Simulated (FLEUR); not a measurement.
# Magnetic state of 2 ML Fe on Cu(001), 3 substrate layers from several starts, part 2 of 3

Wanted: the moments of 2 ML Fe on Cu(001), 3 substrate layers and the energy of each order that was tried.

FLEUR MaX-R8.1; PBE; all-electron FLAPW film, Dirac cores, scalar-relativistic bands. The settings are cheaper than careful work needs.

So far. Step 2 (Order 1, typed as ferro ++): After 55 cycles the largest moment stands at 2.76 μB.

### 3. Order 2, typed as antiferro +-

An opposed order shows whether neighbours prefer unlike signs.

Input file inp.xml:

```
<?xml version="1.0" encoding="UTF-8" standalone="no"?>
<fleurInput fleurInputVersion="0.39">
   <comment>
      Fe2Cu3
   </comment>
   <calculationSetup>
      <cutoffs Kmax="2.54" Gmax="7.6" GmaxXC="7.6" numbands="0"/>
      <scfLoop itmax="120" minDistance="0.00002" maxIterBroyd="15" imix="Anderson" alpha="0.03" precondParam="0.0" spinf="2.0" sdNocoIR="T"/>
      <coreElectrons ctail="T" frcor="F" kcrel="0" coretail_lmax="0"/>
      <xcFunctional name="pbe" relativisticCorrections="F"/>
      <magnetism jspins="2"/>
      <soc l_soc="F" theta="0.0" phi="0.0" spav="F"/>
      <expertModes spex="0" secvar="F"/>
      <geometryOptimization l_f="F" forcealpha="1.0" forcemix="BFGS" epsdisp="0.00001" epsforce="0.00001"/>
      <ldaU l_linMix="F" mixParam="0.05" spinf="1.0"/>
   </calculationSetup>
   <cell>
      <bzIntegration valenceElectrons="65.0" mode="hist" fermiSmearingEnergy="0.00110248">
         <kPointListSelection listName="default-1"/>
         <xi:include xmlns:xi="http://www.w3.org/2001/XInclude" href="kpts.xml"> </xi:include>
      </bzIntegration>
      <xi:include xmlns:xi="http://www.w3.org/2001/XInclude" href="sym.xml"> </xi:include>
      <filmLattice scale="1.0" dVac="18.9" dTilda="21.4">
         <bravaisMatrixFilm>
            <row-1>    4.8305009121673983     0.0000000000000000</row-1>
            <row-2>    0.0000000000000000     4.8305009121673983</row-2>
         </bravaisMatrixFilm>
         <vacuumEnergyParameters vacuum="1" spinUp="-.25" spinDown="-.25"/>
         <vacuumEnergyParameters vacuum="2" spinUp="-.25" spinDown="-.25"/>
      </filmLattice>
   </cell>
   <atomSpecies>
      <species name="Copper (Cu)" element="Cu" atomicNumber="29">
         <mtSphere radius="2.29" gridPoints="757" logIncrement="0.016"/>
         <atomicCutoffs lmax="8" lnonsphr="6"/>
         <electronConfig flipSpins="F">
            <coreConfig>(1s1/2) (2s1/2) (2p1/2) (2p3/2) (3s1/2) (3p1/2) (3p3/2)</coreConfig>
            <valenceConfig>(4s1/2) (3d3/2) (3d5/2)</valenceConfig>
            <stateOccupation state="(4s1/2)" spinUp="0.500000" spinDown="0.500000"/>
         </electronConfig>
         <energyParameters s="4" p="4" d="3" f="4"/>
      </species>
      <species name="Iron (Fe) 2.801" element="Fe" atomicNumber="26">
         <mtSphere radius="2.26" gridPoints="747" logIncrement="0.016"/>
         <atomicCutoffs lmax="8" lnonsphr="6"/>
         <electronConfig flipSpins="F">
            <coreConfig>(1s1/2) (2s1/2) (2p1/2) (2p3/2)</coreConfig>
            <valenceConfig>(3s1/2) (3p1/2) (3p3/2) (4s1/2) (3d3/2) (3d5/2)</valenceConfig>
            <stateOccupation state="(3d3/2)" spinUp="1.4005" spinDown="0.9995"/>
            <stateOccupation state="(3d5/2)" spinUp="3.0" spinDown="0.6"/>
         </electronConfig>
         <energyParameters s="4" p="4" d="3" f="4"/>
         <lo type="SCLO" l="0" n="3" eDeriv="0"/>
         <lo type="SCLO" l="1" n="3" eDeriv="0"/>
      </species>
      <species name="Iron (Fe) -2.801" element="Fe" atomicNumber="26">
         <mtSphere radius="2.26" gridPoints="747" logIncrement="0.016"/>
         <atomicCutoffs lmax="8" lnonsphr="6"/>
         <electronConfig flipSpins="F">
            <coreConfig>(1s1/2) (2s1/2) (2p1/2) (2p3/2)</coreConfig>
            <valenceConfig>(3s1/2) (3p1/2) (3p3/2) (4s1/2) (3d3/2) (3d5/2)</valenceConfig>
            <stateOccupation state="(3d3/2)" spinUp="0.9995" spinDown="1.4005"/>
            <stateOccupation state="(3d5/2)" spinUp="0.6" spinDown="3.0"/>
         </electronConfig>
         <energyParameters s="4" p="4" d="3" f="4"/>
         <lo type="SCLO" l="0" n="3" eDeriv="0"/>
         <lo type="SCLO" l="1" n="3" eDeriv="0"/>
      </species>
   </atomSpecies>
   <atomGroups>
      <atomGroup species="Copper (Cu)">
         <filmPos label="                   1">.0000000000 .0000000000 -6.7583826527</filmPos>
         <force calculate="T" relaxXYZ="TTT"/>
      </atomGroup>
      <atomGroup species="Copper (Cu)">
         <filmPos label="                   2">1.000/2.000 1.000/2.000 -3.3426960441</filmPos>
         <force calculate="T" relaxXYZ="TTT"/>
      </atomGroup>
      <atomGroup species="Copper (Cu)">
         <filmPos label="                   3">.0000000000 .0000000000 .0729905646</filmPos>
         <force calculate="T" relaxXYZ="TTT"/>
      </atomGroup>
      <atomGroup species="Iron (Fe) 2.801">
         <filmPos label="                   4">1.000/2.000 1.000/2.000 3.4401100670</filmPos>
         <force calculate="T" relaxXYZ="TTT"/>
      </atomGroup>
      <atomGroup species="Iron (Fe) -2.801">
         <filmPos label="                   5">.0000000000 .0000000000 6.7583826527</filmPos>
         <force calculate="T" relaxXYZ="TTT"/>
      </atomGroup>
   </atomGroups>
   <output dos="F" band="F" slice="F">
      <bandDOS minEnergy="-.5*Htr" maxEnergy="0.5*Htr" sigma="0.015" storeEVData="T"/>
      <plotting iplot="0" polar="F">
         <plot TwoD="T" vec1="  1.0  0.0  0.0" vec2="  0.0  1.0  0.0" vec3="  0.0  0.0  1.0" zero="  0.0  0.0 -0.5" file="plot"/>
      </plotting>
      <moessbauerParams electricFieldGradient="F" isomerShift="F" coreHyperfine="F" valenceHyperfine="F"/>
   </output>
</fleurInput>
```

Input file crystal.txt:

```
Fe2Cu3
&input film=T cartesian=F /
2.55619100000  0.00000000000  0.00000000000
0.00000000000  2.55619100000  0.00000000000
0.00000000000  0.00000000000  1.00000000000
1.8897261246
1.0 1.0 1.0

5
29 0.00000000000  0.00000000000  -6.75838265273
29 0.50000000000  0.50000000000  -3.34269604405
29 0.00000000000  0.00000000000  0.07299056463
26 0.50000000000  0.50000000000  3.44011006705 : 2.801
26 0.00000000000  0.00000000000  6.75838265273 : -2.801

&kpt div1=10 div2=10 div3=1 gamma=T /
```

Run with:

```console
$ OMP_NUM_THREADS=1 inpgen -f crystal.txt > inpgen.log  # inp.xml is then edited as shown
$ OMP_NUM_THREADS=1 mpirun -n 2 fleur_MPI > fleur.log
```

Output:

```text
[banner, memory and clock lines left out]
Welcome to FLEUR        (www.flapw.de)
      MaX-Release 8.1          (www.max-centre.eu)

 ========== k-point set info ==========
 Selected k-point list: default-1
 k-point list type: mesh
 0 x 0 x 0
 Number of k points: 22

 ------------Calculation Setup---------------------------
 Number of PE/node        :            2
 Number of OMP-threads    :            1
 k-points in parallel     :            2
 pe's per k-point         :            1
 No of k-point loops      :           11
 Eigenvalue solver        :       lapack
 Number of basis functions:          186
 Approximate size of matrices (H+S) per k-point:         0.001 GB
 Iteration:     1   Distance:     160.79629020 me/bohr^3
 Iteration:     2   Distance:     139.99360117 me/bohr^3
 Iteration:     3   Distance:     127.56310172 me/bohr^3
 Iteration:     4   Distance:      71.99268022 me/bohr^3
 Iteration:     5   Distance:      26.23479769 me/bohr^3
 Iteration:     6   Distance:      28.98519414 me/bohr^3
 Iteration:     7   Distance:      31.53461044 me/bohr^3
 Iteration:     8   Distance:      22.78246776 me/bohr^3
 Iteration:     9   Distance:      14.66260779 me/bohr^3
 Iteration:    10   Distance:      10.80056460 me/bohr^3
[... 38 iterations left out ...]
 Iteration:    49   Distance:       0.00064065 me/bohr^3
 Iteration:    50   Distance:       0.00041522 me/bohr^3
 Iteration:    51   Distance:       0.00032860 me/bohr^3
 Iteration:    52   Distance:       0.00023676 me/bohr^3
 Iteration:    53   Distance:       0.00008104 me/bohr^3
 Iteration:    54   Distance:       0.00004628 me/bohr^3
 Iteration:    55   Distance:       0.00004340 me/bohr^3
 Iteration:    56   Distance:       0.00004105 me/bohr^3
 Iteration:    57   Distance:       0.00002119 me/bohr^3
 Iteration:    58   Distance:       0.00001502 me/bohr^3

 ********************************************************************
 Run finished successfully
 Stop message:
   all done
 ********************************************************************

--- out.xml (last complete iteration) ---
<iteration numberForCurrentRun="   58" overallNumber="   58">
         [... left out ...]
         <bandgap value="0.0059246446" units="eV"/>
         <sumValenceSingleParticleEnergies value="-52.5099103412" units="Htr"/>
         <FermiEnergy value="-0.1625374377" units="Htr"/>
         <valenceDensity>
            <mtCharges spin="1">
               <mtCharge atomType="1" total="4.9306908" s="0.2168309" p="0.1045412" d="4.5966095" f="0.0049679"/>
               <mtCharge atomType="2" total="4.9728080" s="0.2146269" p="0.1587085" d="4.5813254" f="0.0069711"/>
               <mtCharge atomType="3" total="5.0079625" s="0.2233228" p="0.1668762" d="4.5961641" f="0.0084658"/>
               <mtCharge atomType="4" total="8.4739309" s="1.1856039" p="3.1457110" d="4.1237360" f="0.0080995"/>
               <mtCharge atomType="5" total="6.0054728" s="1.1620452" p="3.0912040" d="1.7364390" f="0.0069550"/>
            </mtCharges>
            <mtCharges spin="2">
               <mtCharge atomType="1" total="4.9384608" s="0.2196370" p="0.1073825" d="4.5985965" f="0.0050599"/>
               <mtCharge atomType="2" total="4.9782291" s="0.2172745" p="0.1617459" d="4.5809977" f="0.0070546"/>
               <mtCharge atomType="3" total="4.9998374" s="0.2368934" p="0.1852237" d="4.5601874" f="0.0073257"/>
               <mtCharge atomType="4" total="6.1699347" s="1.1616363" p="3.1250569" d="1.8616120" f="0.0090979"/>
               <mtCharge atomType="5" total="8.5379220" s="1.1918340" p="3.0999563" d="4.2328534" f="0.0058169"/>
            </mtCharges>
            <spinDependentCharge spin="1" total="32.3536381" interstitial="2.8898233" mtSpheres="29.3908650" vacuum1="0.0400066" vacuum2="0.0329432"/>
            <spinDependentCharge spin="2" total="32.6463628" interstitial="2.9339531" mtSpheres="29.6243840" vacuum1="0.0501342" vacuum2="0.0378914"/>
            <totalCharge value="65.0000008892"/>
         </valenceDensity>
         [... left out ...]
         <magneticMomentsInMTSpheres units="muBohr">
            <globalMagMoment atomType="1" vec="0.00000   0.00000  -0.00777"/>
            <localMagMoment atomType="1" vec="0.00000   0.00000  -0.00777"/>
            <globalMagMoment atomType="2" vec="0.00000   0.00000  -0.00542"/>
            <localMagMoment atomType="2" vec="0.00000   0.00000  -0.00542"/>
            <globalMagMoment atomType="3" vec="0.00000   0.00000   0.00814"/>
            <localMagMoment atomType="3" vec="0.00000   0.00000   0.00814"/>
            <globalMagMoment atomType="4" vec="0.00000   0.00000   2.30400"/>
            <localMagMoment atomType="4" vec="0.00000   0.00000   2.30400"/>
            <globalMagMoment atomType="5" vec="0.00000   0.00000  -2.53245"/>
            <localMagMoment atomType="5" vec="0.00000   0.00000  -2.53245"/>
         </magneticMomentsInMTSpheres>
         [... left out ...]
         <totalEnergy value="    -7509.7398183923" units="Htr">
            <sumOfEigenvalues value="    -4382.0151508388">
               <coreElectrons value="-4329.5052404976"/>
               <valenceElectrons value="-52.5099103412"/>
            </sumOfEigenvalues>
            <densityCoulombPotentialIntegral value="-11603.6192015186"/>
            <densityEffectivePotentialIntegral value="-12011.6664420334"/>
            <chargeDenXCDenIntegral value="-314.1370664983"/>
            <FockExchangeEnergyValence value="0.0000000000"/>
            <FockExchangeEnergyCore value="0.0000000000"/>
         [... left out ...]
            <tkbTimesEntropy value="0.0006846051"/>
            <freeEnergy value="-7509.7405029973"/>
            <extrapolationTo0K value="-7509.7401606948"/>
         </totalEnergy>
         <densityConvergence units="me/bohr^3">
            <chargeDensity spin="1" distance="0.0000120493"/>
            <chargeDensity spin="2" distance="0.0000069685"/>
            <overallChargeDensity distance="0.0000150214"/>
            <spinDensity distance="0.0000127220"/>
         </densityConvergence>
      </iteration>
```

Run time: 2.3 min. Hardware: 2 MPI ranks of Arm Neoverse N1, shared host; peak memory 0.2 GiB.

Spin moment in the muffin-tin sphere by atom:

| atom | spin moment in the muffin-tin sphere (μB) |
| --- | --- |
| Cu1 | -0.01 |
| Cu2 | -0.01 |
| Cu3 | 0.01 |
| Fe4 | 2.30 |
| Fe5 | -2.53 |

Read from the output:

```
free energy                                                       : -204350.4494 eV
program's band gap on this mesh (in a metal only a level spacing) : 0.005925 eV
magnetization                                                     : -0.2927 μB
final state                                                       : ferrimagnetic
```

It lies 210 meV a seeded atom over the first start, and its largest moment is 2.53 μB against 2.76 μB.

### 4. Run 3 (no spin polarisation)

A spinless run gives the zero against which the gain from the moments is read.

inp.xml: that of step 3 with these lines changed.

```diff
@@ -10,3 +10,3 @@
       <xcFunctional name="pbe" relativisticCorrections="F"/>
-      <magnetism jspins="2"/>
+      <magnetism jspins="1"/>
       <soc l_soc="F" theta="0.0" phi="0.0" spav="F"/>
@@ -42,3 +42,3 @@
       </species>
-      <species name="Iron (Fe) 2.801" element="Fe" atomicNumber="26">
+      <species name="Iron (Fe)" element="Fe" atomicNumber="26">
          <mtSphere radius="2.26" gridPoints="747" logIncrement="0.016"/>
@@ -48,17 +48,4 @@
             <valenceConfig>(3s1/2) (3p1/2) (3p3/2) (4s1/2) (3d3/2) (3d5/2)</valenceConfig>
-            <stateOccupation state="(3d3/2)" spinUp="1.4005" spinDown="0.9995"/>
-            <stateOccupation state="(3d5/2)" spinUp="3.0" spinDown="0.6"/>
-         </electronConfig>
-         <energyParameters s="4" p="4" d="3" f="4"/>
-         <lo type="SCLO" l="0" n="3" eDeriv="0"/>
-         <lo type="SCLO" l="1" n="3" eDeriv="0"/>
-      </species>
-      <species name="Iron (Fe) -2.801" element="Fe" atomicNumber="26">
-         <mtSphere radius="2.26" gridPoints="747" logIncrement="0.016"/>
-         <atomicCutoffs lmax="8" lnonsphr="6"/>
-         <electronConfig flipSpins="F">
-            <coreConfig>(1s1/2) (2s1/2) (2p1/2) (2p3/2)</coreConfig>
-            <valenceConfig>(3s1/2) (3p1/2) (3p3/2) (4s1/2) (3d3/2) (3d5/2)</valenceConfig>
-            <stateOccupation state="(3d3/2)" spinUp="0.9995" spinDown="1.4005"/>
-            <stateOccupation state="(3d5/2)" spinUp="0.6" spinDown="3.0"/>
+            <stateOccupation state="(3d3/2)" spinUp="1.200000" spinDown="1.200000"/>
+            <stateOccupation state="(3d5/2)" spinUp="1.800000" spinDown="1.800000"/>
          </electronConfig>
@@ -82,3 +69,3 @@
       </atomGroup>
-      <atomGroup species="Iron (Fe) 2.801">
+      <atomGroup species="Iron (Fe)">
          <filmPos label="                   4">1.000/2.000 1.000/2.000 3.4401100670</filmPos>
@@ -86,3 +73,3 @@
       </atomGroup>
-      <atomGroup species="Iron (Fe) -2.801">
+      <atomGroup species="Iron (Fe)">
          <filmPos label="                   5">.0000000000 .0000000000 6.7583826527</filmPos>
```

crystal.txt: that of step 3 with these lines changed.

```diff
@@ -12,4 +12,4 @@
 29 0.00000000000  0.00000000000  0.07299056463
-26 0.50000000000  0.50000000000  3.44011006705 : 2.801
-26 0.00000000000  0.00000000000  6.75838265273 : -2.801
+26 0.50000000000  0.50000000000  3.44011006705
+26 0.00000000000  0.00000000000  6.75838265273
```

Output:

```text
[banner, memory and clock lines left out]
Welcome to FLEUR        (www.flapw.de)
      MaX-Release 8.1          (www.max-centre.eu)

 ========== k-point set info ==========
 Selected k-point list: default-1
 k-point list type: mesh
 0 x 0 x 0
 Number of k points: 22

 [... set-up left out ...]
 Iteration:     1   Distance:     161.48306690 me/bohr^3
 Iteration:     2   Distance:     139.55753262 me/bohr^3
 Iteration:     3   Distance:     129.64910624 me/bohr^3
 Iteration:     4   Distance:      96.74607021 me/bohr^3
 Iteration:     5   Distance:      40.45457061 me/bohr^3
[...]
<FermiEnergy value="-0.1765677419" units="Htr"/>
         [... left out ...]
         <totalEnergy value="    -7509.7013824412" units="Htr">
            <sumOfEigenvalues value="    -4383.1083711840">
               <coreElectrons value="-4330.3563219830"/>
               <valenceElectrons value="-52.7520492010"/>
            </sumOfEigenvalues>
         [... left out ...]
            <freeEnergy value="-7509.7026498857"/>
            <extrapolationTo0K value="-7509.7020161634"/>
         </totalEnergy>
         <densityConvergence units="me/bohr^3">
            <chargeDensity spin="1" distance="0.0000114757"/>
         </densityConvergence>
      </iteration>
```

It took 79 s on 2 MPI ranks; peak memory 0.15 GiB.

This step gave:

| Property | Result |
| --- | --- |
| free energy | -204349.4194 eV |
| program's band gap on this mesh (in a metal only a level spacing) | 0.001643 eV |
| final state | non-magnetic (no spin polarisation) |

It lies 725 meV a seeded atom over the first start.

[end of part 2 of 3]

[Logs and program files are shortened in this print: banners, set-up blocks, solver, clock and traceback lines can be left out without a mark of their own.]

[Logs are printed without paths, hosts, clocks, repeated set-up lines and the standing remarks that a program may print on its own settings, such as how far it seeks lower states.]

[Hosts, paths, dates, database ids (printed as entryN), source tags and the programs' standing remarks are cut or masked in the printed files.]

[Where a cell is said to come from a database of computed structures, the database is the Materials Project.]
